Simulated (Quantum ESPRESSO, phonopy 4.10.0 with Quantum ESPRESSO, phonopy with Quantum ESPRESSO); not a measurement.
# MoS2: heat capacity C_V against temperature, fitted and tested on a withheld row

System: MoS2, 1 Mo and 2 S in the cell. Cell as run: a = 3.120, b = 3.120, c = 18.140 Å, angles 90.0, 90.0, 120.0°, 3 atoms.

Method: DFT LDA, scalar-relativistic, plane waves, JTH PAW pseudopotentials (phonopy 4.10.0 with Quantum ESPRESSO 7.5). Settings shared by all rows: X LDA, P JTH PAW, cutoff 40 Ry, smearing width 0.002 Ry, 3×3×1 k-mesh, own relaxed cell on, 3×3×1 supercell, displacement 0.02 Å, n displaced cells 3. Values taken over the cell's volume include its vacuum. These are harmonic frequencies at zero temperature: anharmonic shifts and linewidths and thermal expansion are left out. The sheet is repeated along c with vacuum between and no cut of the Coulomb interaction; the bending branch near Γ is rough.

Harmonic thermodynamic functions per atom, summed by phonopy over a mesh off the zone centre; melting is ignored.

The table, with one value held back:

| temperature (K) | heat capacity C_V (J/mol-atom/K) |
| --- | --- |
| 0 | 0.00 |
| 50 | 2.43 |
| 100 | 7.94 |
| 200 | 16.95 |
| 300 | 20.76 |
| 400 | 22.44 |
| 500 | 23.29 |
| 600 | ? |
| 700 | 24.08 |
| 800 | 24.28 |
| 900 | 24.42 |
| 1000 | 24.51 |

Q: Choose a law, fit it, and give the withheld heat capacity C_V (temperature = 600 K).

**Law.** At high temperature the harmonic heat capacity approaches 3R as C_V = 3R (1 − Θ²/20T² + b/T⁴), a parabola in 1/T², with Θ the second-moment Debye temperature. Only rows above 0.85 × 3R are used. In symbols, C_V = c0 + c1 w + c2 w², w = 10⁴/T², with heat capacity C_V in J/mol-atom/K.

**Fit.** Least squares on 6 rows gives c0 = 24.9451, c1 = -43.5429 and c2 = 55.2526.

| temperature (K) | w | computed | fit | computed − fit |
| --- | --- | --- | --- | --- |
| 400 | 0.0625 | 22.44 | 22.439 | 0.001 |
| 500 | 0.04 | 23.29 | 23.292 | -0.002 |
| 700 | 0.020408 | 24.08 | 24.079 | 0.001 |
| 800 | 0.015625 | 24.28 | 24.278 | 0.002 |
| 900 | 0.012346 | 24.42 | 24.416 | 0.004 |
| 1000 | 0.01 | 24.51 | 24.515 | -0.005 |

The intercept, 24.95, stands against 3R = 24.94 J/(mol K). From the linear term, Θ = √(−20 × 10⁴ c1 / c0) = 591 K.

**Prediction.** At temperature = 600 K, w = 0.027778, so the law predicts 23.778 J/mol-atom/K. The computed value is 23.78 J/mol-atom/K, within one unit of its last digit of the prediction. The row lies between fitted rows, so this is an interpolation. The miss is of the size of the rounding of the printed values.

Run time: 35 min on 4 threads of Arm Neoverse V1, shared host (Quantum ESPRESSO, forces on displaced supercells, LDA, MoS2, 3 atoms in the unit cell, k-mesh 3×3×1, supercell 3×3×1).

[Hosts, paths, dates, database ids (printed as entryN), source tags and the programs' standing remarks are cut or masked in the printed files.]
